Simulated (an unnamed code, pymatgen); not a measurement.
**Powder indexing, worked**

A single-phase powder gives the lines below with Cu Kα1 X-rays, λ = 1.54056 Å. It contains Sn and H.

Simulated with pymatgen: kinematic powder X-ray diffraction, neutral independent atoms without anomalous dispersion, Lorentz-polarisation factor of an unpolarised beam without monochromator; isotropic B of 0.48 Å² (Sn) and 0.8 Å² (H). The library's third form-factor coefficient of Sn was corrected from 2.118 to 2.78. Listed are all lines between 5° and 105°, the first 20.

```
 2θ (°)   d (Å)      I
 29.865  2.9893   25.0
 30.179  2.9589  100.0
 37.314  2.4079   27.2
 48.507  1.8752   25.6
 53.211  1.7200   18.7
 53.797  1.7026    9.2
 62.043  1.4947    2.9
 62.751  1.4795   10.8
 62.928  1.4757   21.7
 74.684  1.2699    6.2
 79.075  1.2100   10.6
 79.555  1.2039    2.6
 86.119  1.1282    4.2
 86.591  1.1232    4.2
 87.220  1.1168    4.1
 87.377  1.1152    4.1
 91.340  1.0768    3.7
 98.985  1.0131    6.6
101.254  0.9964    0.8
102.699  0.9863    3.1
```

Find the lattice, the cell and the symmetry.

The lines index on tetragonal axes, where 1/d² = (h² + k²)/a² + l²/c². Least squares over the listed lines gives 1/a² = 0.086240 and 1/c² = 0.027977 Å⁻².

```
 2θ (°)  1/d² obs  hkl  1/d² calc
 29.865   0.11191  002    0.11191
 30.179   0.11422  101    0.11422
 37.314   0.17248  110    0.17248
 48.507   0.28439  112    0.28439
 53.211   0.33803  103    0.33803
 53.797   0.34496  200    0.34496
 62.043   0.44763  004    0.44763
 62.751   0.45686  202    0.45687
 62.928   0.45918  211    0.45918
 74.684   0.62011  114    0.62011
 79.075   0.68299  213    0.68299
 79.555   0.68993  220    0.68992
 86.119   0.78566  105    0.78566
 86.591   0.79259  204    0.79259
 87.220   0.80183  222    0.80183
 87.377   0.80413  301    0.80414
 91.340   0.86241  310    0.86240
 98.985   0.97431  312    0.97431
101.254   1.00716  006    1.00716
102.699   1.02795  303    1.02795
```

Cell: a = 3.4052 Å, c = 5.9786 Å; volume 69.3 Å³.

A caution: the listed lines alone also index on a primitive cell 2 times smaller. The lines that need the cell above are too weak to be listed or lie outside the range, so it follows only from the chemistry or from better data.

In the true cell: In the true structure no condition holds for general hkl: the lattice is primitive. Further conditions: hhl: l=2n (conditions on zones mark glide planes, those on rows screw axes). Absences alone leave P4_2mc, P-42c and P4_2/mmc; intensities must choose among them. The listed lines don't settle it: they also obey conditions that the true group lacks (for one, hkl: h+k+l=2n), since the lines that break them are weak, overlapped or out of range. Groups such as I4, I-4, I4/m, I422, I4mm, I-4m2, I-42m and I4/mmm, each with conditions of its own, can't be excluded from this list.

The lines alone don't give the cell's content. In the model, 2 formula units of SnH fill the cell, 17.3 Å³ a site, density 5.74 g/cm³.

The structure behind the pattern is SnH in P4_2/mmc (no. 131):

| site | atom | x | y | z |
| --- | --- | --- | --- | --- |
| 2c | Sn | 1/2 | 0 | 1/2 |
| 2e | H | 0 | 0 | 1/4 |

The structure is made up (other elements in a known structure type) and was relaxed with DFT (PBE) in that symmetry; it need not be stable.

Run times and hardware (SnH), all on 4 threads of Intel Xeon 6975P-C (Granite Rapids), shared host:

| program | run | level | atoms | k-mesh | cutoff | wall time |
| --- | --- | --- | --- | --- | --- | --- |
| pymatgen | X-ray powder pattern | – | – | – | – | 1.2 s |
| unnamed code | cell relaxation | PBE | 4 | 8×8×5 | 420 eV | 4.5 s |

[Logs are printed without paths, hosts, clocks, repeated set-up lines and the standing remarks that a program may print on its own settings, such as how far it seeks lower states.]

[A formula made up here can match a known compound.]
